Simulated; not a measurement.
# Simulated STM of Pd(511), part 3 of 4

What would an STM show on Pd(511) at several biases?

Plane-wave DFT, PBE-D3(BJ), built-in PAW (the session's first sound run).

So far, work function, upper face (eV): step 2 (relaxing the slab) 5.00; step 3 (images and spectra) 5.01.

**4. Another functional: hamiltonian.xc = "r2scan"**

This step: plane-wave DFT, r2SCAN, built-in PAW; Tersoff-Hamann images, but for the change named below.

The geometry is kept and the functional is r2SCAN; other changes against the main runs: but for the change named below files, cutoff 420 → 500 and no dispersion term, which doesn't act on the electrons.

Contents of input.yaml:

```yaml
crystal:
  lattice:
    - [2.75064538, 0.0, 0.0]
    - [-1.37532269, 7.14638632, 0.0]
    - [0.0, 0.0, 24.4863084905]
  atoms:
    - { symbol: Pd, position: [0.555555555, 0.11111111, 0.3471327662] }
    - { symbol: Pd, position: [0.74074074, 0.48148148, 0.3777062129] }
    - { symbol: Pd, position: [0.925925925, 0.85185185, 0.4082796597] }
    - { symbol: Pd, position: [0.1111504111, 0.2226629533, 0.4393293644] }
    - { symbol: Pd, position: [0.2979960678, 0.5952288183, 0.4693340656] }
    - { symbol: Pd, position: [0.4841703612, 0.9674720236, 0.5016053182] }
    - { symbol: Pd, position: [0.6675443454, 0.3342028295, 0.5313864183] }
    - { symbol: Pd, position: [0.8544046378, 0.7067132034, 0.5602768121] }
    - { symbol: Pd, position: [0.0429733282, 0.084299635, 0.5962766156] }
    - { symbol: Pd, position: [0.2251703197, 0.4485803068, 0.6232561596] }
    - { symbol: Pd, position: [0.4075044514, 0.8129025099, 0.6509239334] }
kpoints:
  mp_grid: { grid: [22, 8, 1] }
hamiltonian:
  xc: r2scan
scf:
  occupations: { method: fermi_dirac, width: 0.05 }
  convergence: { dr2_threshold: 1.0e-09 }
  n_extra_bands: 23
efield:
  axis: 3
  dipole_correction: true
  ramp_position: 0.97
  ramp_width: 0.06
output:
  band_densities: [{ e_range: [-0.7, 0] }, { e_range: [0, 0.7] }]
  write_potential: true
  write_density: true
  volumetric_format: npy
```

Launch:

```
dft run input.yaml --threads 4 --pin off --max-ram 6144MiB --backend cpu --events-out ev --progress --plain --runs-dir out
```

Numbers of over 12 decimals in the logs are rounded to 6 here.

What it wrote:

```text
[...]
Crystal: 11 atoms, lattice volume = 481.332 Å³
Basis set: ecut = 500 eV, 12047 PW (Γ), exchange–correlation on 96×216×720 points (64 copies of the dense FFT grid, shifted against one another)
Bands: 122, of which v1, the nominal top of the filled ones, is band 99 counted from 1 (98 counted from 0)
Symmetry: 1 space group operations
[...]
k-points: 90 of 176 (time reversal used)
[...]
SCF iter   1: F=—  HF=-76838.666805 eV  |F-HF|=—  |Δ(HF+E_count)|=         —  Δρ=1.43e-2  dr2=1.82e0  dr2_τ=1.25e-1  ethr=1.77e-3  p=-0.005 e·Å  D=-1.98e-3 V/Å  ΔV_dip=0.05 eV  dr2_dipole=2.69e-3  V_vac-E_F(+/−)=5.10/5.05 eV  ⟨swp⟩=7.6  Hψ=49619  notcnv=0  defer=536
[...]
SCF iter  21: F=-76838.736779 eV  HF=-76838.736779 eV  |F-HF|=5.82e-11  |Δ(HF+E_count)|=  2.18e-10  Δρ=9.91e-8  dr2=1.75e-10  dr2_τ=3.48e-12  ethr=1.00e-12  p=-0.005 e·Å  D=-1.78e-3 V/Å  ΔV_dip=0.04 eV  dr2_dipole=1.40e-12  V_vac-E_F(+/−)=5.00/4.95 eV  ⟨swp⟩=5.5  Hψ=27719  notcnv=0
SCF 1 converged in 21 iterations: F = -76838.736779 eV  dr2 = 1.75e-10
[...]
WARN: The input density's exchange-correlation potential varies sharply where the density is thin. Do not read a vacuum level from v_tot or v_xc, or from such a field of the output density. On a cell that repeats whose density bears no net charge and no dipole along the vacuum's axis use v_es (v_loc + v_h of the components); under efield.dipole_correction with no amplitude use v_es + v_field, which holds any external [...]
SCF converged after 21 iterations
an eigenvalue changed by more than its tolerance at an iteration that met the thresholds in force, so the SCF went on 2 times, its first undamped step at iteration 17: the last check found none over its tolerance
Free energy (F): -76838.736779 eV
[...]
Internal energy: -76838.545554 eV  (E = F + TS)
E sigma→0 (E₀):  -76838.641167 eV
Entropy (-TS):   -0.191224 eV (-17.384 meV/atom)
Fermi energy:    3.297396 eV
Dipole field:    D = -0.001781 V/Å  (p = -0.004737 e·Å, saw-weighted, corrected)
Work function:   Φ+ = 4.9965 eV   Φ− = 4.9529 eV
[...]
--- Band table (eV; the first three rows and the last of 90) ---
  k-point 0: bands = [... 95 lower, 2.9137, 2.9347, 2.9905, 3.1297, 3.2825, 3.3061, 3.3840, 3.4282, ... 19 higher]
  k-point 1: bands = [... 95 lower, 2.9086, 2.9214, 3.0358, 3.1287, 3.2656, 3.3109, 3.3390, 3.4566, ... 19 higher]
  k-point 2: bands = [... 95 lower, 2.9052, 2.9755, 3.0454, 3.0896, 3.1535, 3.2362, 3.2553, 3.3290, ... 19 higher]
  k-point 89: bands = [... 95 lower, 3.3880, 3.4900, 3.6852, 3.7401, 5.4149, 5.9664, 6.1821, 6.6289, ... 19 higher]
--- Band densities, each state counted as filled ---
  window                                       electrons  max residual (eV)  cut levels
  e_range: [-0.7, 0]                           17.886364             3.0e-6           0
  e_range: [0, 0.7]                             6.102273             5.0e-4           0
```

Elapsed: 11 min, on 4 threads of AMD EPYC 7R43, shared host; peak memory 5.2 GiB; 41 min of CPU time.

Numbers from this step:

```yaml
energy_at_zero_smearing: -76838.6412 eV
work_function_upper_face: 4.997 eV
work_function_lower_face: 4.953 eV
dipole_along_the_normal: -0.004737 e·Å
decay_constant_at_minus_0p7_v: 1.276 Å⁻¹
decay_constant_at_plus_0p7_v: 1.189 Å⁻¹
step_between_the_vacuum_levels: 0.04360 eV
```

Tip height over the top atom over a1 and a2. Constant current at the density 1.081e-04 e/Å^3, sample bias -0.7 V.

Ten even steps from '_' (2.45 Å) to '@' (3.31 Å):
```
####################%%%%%%%%####################
%%%%%%%%%%%%%%%%%%%%%%%%%%%%%%%%%%%%%%%%%%%%%%%%
%%%%%%%%@@@@@@@@@@@@@@@@@@@@@@@@@@@@%%%%%%%%%%%%
@@@@@@@@@@@@@@@@@@@@@@@@@@@@@@@@@@@@@@@@@@@@@@@@
@@@@@@@@@@@@@@@@@@@@@@@@@@@@@@@@@@@@@@@@@@@@@@@@
@@@@@@@@@@@@@@@@@@@@@@@@@@@@@@@@@@@@@@@@@@@@@@@@
@@@@@@@@@@@@@@@@@@@@@@@@@@@@@@@@@@@@@@%%%%%%%%%%
%%%%%%%%%%%%@@@@@@@@@@@@%%%%%%%%%%%%%%%%%%%%%%%%
##%%%%%%%%%%%%%%%%%%%%%%%%%%%%%%################
####################################********####
************************************************
++++++++++++++++++++++++++++++++++++++++++++++++
================================================
--======================------------------------
------------------------------------------------
::------------------::::::::::::::::::::::::::::
::::::::::::::::::::::::::::::........::::::::::
......::::::....................................
......................____________________......
________________________________________________
________________________________________________
________________________________________________
______________..............................____
::::::::::::::::::::::::::::::::::::::::::::::::
--------------------==============--------------
==========++++++++++++++++++++++++++++++++======
************************************************
```
Columns: a1 from 0 to 0.958; rows upwards: a2 from 0 to 0.963.

Tip height over the top atom over a1 and a2. Constant current at the density 9.807e-05 e/Å^3, sample bias +0.7 V.

Values in Å, 12 rows by 16 columns, each cell a mean:
```
3.14 3.14 3.15 3.16 3.16 3.17 3.17 3.17 3.17 3.17 3.17 3.16 3.15 3.15 3.14 3.14
3.25 3.25 3.26 3.26 3.27 3.27 3.27 3.27 3.27 3.27 3.26 3.26 3.25 3.25 3.24 3.24
3.26 3.26 3.27 3.27 3.28 3.28 3.28 3.28 3.28 3.28 3.27 3.27 3.26 3.26 3.26 3.26
3.19 3.20 3.20 3.21 3.21 3.21 3.21 3.21 3.21 3.20 3.20 3.19 3.19 3.19 3.19 3.19
3.05 3.06 3.06 3.06 3.07 3.07 3.07 3.06 3.06 3.05 3.05 3.04 3.04 3.04 3.04 3.05
2.89 2.89 2.90 2.90 2.90 2.90 2.90 2.89 2.89 2.88 2.88 2.88 2.88 2.88 2.88 2.88
2.74 2.74 2.75 2.75 2.75 2.75 2.74 2.74 2.73 2.73 2.72 2.72 2.72 2.72 2.73 2.73
2.61 2.62 2.62 2.62 2.62 2.61 2.61 2.60 2.60 2.59 2.59 2.59 2.59 2.60 2.60 2.61
2.52 2.52 2.52 2.52 2.52 2.51 2.51 2.51 2.50 2.50 2.50 2.50 2.50 2.50 2.51 2.51
2.53 2.53 2.53 2.53 2.53 2.53 2.53 2.53 2.53 2.53 2.53 2.53 2.53 2.53 2.53 2.53
2.70 2.70 2.70 2.70 2.71 2.71 2.72 2.72 2.72 2.72 2.72 2.72 2.71 2.71 2.71 2.70
2.94 2.94 2.94 2.95 2.96 2.96 2.97 2.97 2.97 2.97 2.97 2.96 2.96 2.95 2.94 2.94
```
Columns: a1 from 0 to 0.958; rows upwards: a2 from 0 to 0.963.

The work function comes to 5.00 eV, -0.01 eV from the first level.

**5. Another functional: hamiltonian.xc = "lda"**

This step: plane-wave DFT, LDA, built-in PAW; Tersoff-Hamann images, but for the change named below.

The geometry is kept and the functional is LDA; other changes against the main runs: but for the change named below files and no dispersion term, which doesn't act on the electrons.

input.yaml: that of step 4 with these lines changed.

```diff
@@ -20,3 +20,3 @@
 hamiltonian:
-  xc: r2scan
+  xc: lda
 scf:
```

What it wrote:

```text
[...]
Crystal: 11 atoms, lattice volume = 481.332 Å³
Basis set: ecut = 420 eV, 9431 PW (Γ)
Bands: 122, of which v1, the nominal top of the filled ones, is band 99 counted from 1 (98 counted from 0)
Symmetry: 1 space group operations
[...]
k-points: 90 of 176 (time reversal used)
[...]
SCF iter   1: F=—  HF=-75284.902520 eV  |F-HF|=—  |Δ(HF+E_count)|=         —  Δρ=1.37e-2  dr2=3.36e0  ethr=1.77e-3  p=-0.005 e·Å  D=-1.98e-3 V/Å  ΔV_dip=0.05 eV  dr2_dipole=2.06e-3  V_vac-E_F(+/−)=4.94/4.89 eV  ⟨swp⟩=8.1  Hψ=49526  notcnv=0  defer=500
[...]
SCF iter  17: F=-75284.714120 eV  HF=-75284.714120 eV  |F-HF|=1.31e-10  |Δ(HF+E_count)|=  5.24e-10  Δρ=1.88e-7  dr2=5.36e-10  ethr=1.00e-12  p=-0.005 e·Å  D=-1.70e-3 V/Å  ΔV_dip=0.04 eV  dr2_dipole=2.56e-12  V_vac-E_F(+/−)=5.42/5.38 eV  ⟨swp⟩=16.1  Hψ=40684  notcnv=0
SCF 1 converged in 17 iterations: F = -75284.714120 eV  dr2 = 5.36e-10
[...]
SCF converged after 17 iterations
Free energy (F): -75284.714120 eV
[...]
Internal energy: -75284.501346 eV  (E = F + TS)
E sigma→0 (E₀):  -75284.607733 eV
Entropy (-TS):   -0.212775 eV (-19.343 meV/atom)
Fermi energy:    2.972248 eV
Dipole field:    D = -0.001699 V/Å  (p = -0.004519 e·Å, saw-weighted, corrected)
Work function:   Φ+ = 5.4204 eV   Φ− = 5.3788 eV
[...]
--- Band table (eV; the first three rows and the last of 90) ---
  k-point 0: bands = [... 95 lower, 2.5772, 2.6526, 2.7162, 2.8567, 2.9900, 3.0103, 3.0403, 3.0737, ... 19 higher]
  k-point 1: bands = [... 95 lower, 2.5833, 2.6438, 2.7678, 2.8550, 2.9740, 3.0060, 3.0389, 3.1419, ... 19 higher]
  k-point 2: bands = [... 95 lower, 2.6351, 2.6405, 2.6840, 2.8380, 2.8657, 2.9407, 2.9557, 3.0362, ... 19 higher]
  k-point 89: bands = [... 95 lower, 3.0674, 3.1519, 3.3307, 3.3874, 4.7549, 5.3654, 5.5749, 5.9793, ... 19 higher]
--- Band densities, each state counted as filled ---
  window                                       electrons  max residual (eV)  cut levels
  e_range: [-0.7, 0]                           18.681818             4.7e-6           0
  e_range: [0, 0.7]                             6.488636             3.8e-4           0
```

Elapsed: 4.5 min, on 4 threads; peak memory 5.2 GiB.

This step gave:

| Property | Result |
| --- | --- |
| energy at zero smearing | -75284.6077 eV |
| work function, upper face | 5.420 eV |
| work function, lower face | 5.379 eV |
| dipole along the normal | -0.004519 e·Å |
| decay constant at -0.7 V | 1.315 Å⁻¹ |
| decay constant at +0.7 V | 1.228 Å⁻¹ |
| step between the vacuum levels | 0.04160 eV |

Tip height over the top atom over a1 and a2. Constant current at the density 1.104e-04 e/Å^3, sample bias -0.7 V.

Values in Å, 12 rows by 16 columns, each cell a mean:
```
3.13 3.13 3.14 3.15 3.17 3.18 3.19 3.19 3.19 3.19 3.18 3.17 3.15 3.14 3.13 3.13
3.24 3.25 3.26 3.27 3.28 3.29 3.30 3.30 3.30 3.29 3.28 3.27 3.25 3.24 3.24 3.24
3.25 3.26 3.27 3.29 3.30 3.30 3.30 3.30 3.30 3.29 3.28 3.26 3.25 3.25 3.24 3.24
3.17 3.18 3.19 3.20 3.21 3.21 3.21 3.21 3.20 3.19 3.18 3.17 3.16 3.15 3.15 3.16
3.01 3.02 3.04 3.04 3.05 3.05 3.05 3.04 3.03 3.02 3.01 3.00 2.99 2.99 2.99 3.00
2.84 2.86 2.87 2.87 2.88 2.87 2.87 2.86 2.84 2.83 2.82 2.81 2.81 2.81 2.82 2.83
2.72 2.74 2.74 2.75 2.75 2.74 2.73 2.72 2.71 2.69 2.69 2.68 2.68 2.69 2.70 2.71
2.62 2.63 2.63 2.64 2.63 2.62 2.61 2.60 2.59 2.58 2.57 2.57 2.57 2.58 2.59 2.61
2.50 2.50 2.51 2.50 2.50 2.49 2.48 2.47 2.46 2.45 2.45 2.45 2.46 2.47 2.48 2.49
2.45 2.45 2.45 2.45 2.45 2.45 2.44 2.44 2.44 2.44 2.44 2.44 2.44 2.44 2.45 2.45
2.62 2.62 2.62 2.63 2.64 2.65 2.66 2.67 2.67 2.67 2.67 2.66 2.65 2.64 2.63 2.63
2.90 2.91 2.91 2.92 2.94 2.95 2.96 2.97 2.97 2.97 2.96 2.96 2.94 2.93 2.92 2.91
```
Columns: a1 from 0 to 0.95; rows upwards: a2 from 0 to 0.96.

Tip height over the top atom over a1 and a2. Constant current at the density 8.905e-05 e/Å^3, sample bias +0.7 V.

Ten even steps from '0' (2.44 Å) to '9' (3.31 Å):
```
77777778888887777777
88888888888888888888
99999999999999999999
99999999999999999999
99999999999999999999
99999999999999999999
99999999999999999999
88888888888888888888
77777788777777777777
66677777776666666666
55566666665555555555
44555555544444444444
34444444443333333333
33333333333322222333
22222222222222222222
11111111111111111111
11111111100000000001
00000000000000000000
00000000000000000000
00000000000000000000
00000011111111111100
22222222222222222222
33333333334443333333
55555555555555555555
66666666666666666666
```
Columns: a1 from 0 to 0.95; rows upwards: a2 from 0 to 0.96.

The work function comes to 5.42 eV, +0.41 eV from the first level.

[end of part 3 of 4]

[Logs are printed without paths, hosts, clocks, repeated set-up lines and the standing remarks that a program may print on its own settings, such as how far it seeks lower states.]

[Hosts, paths, dates, database ids (printed as entryN), source tags and the programs' standing remarks are cut or masked in the printed files.]
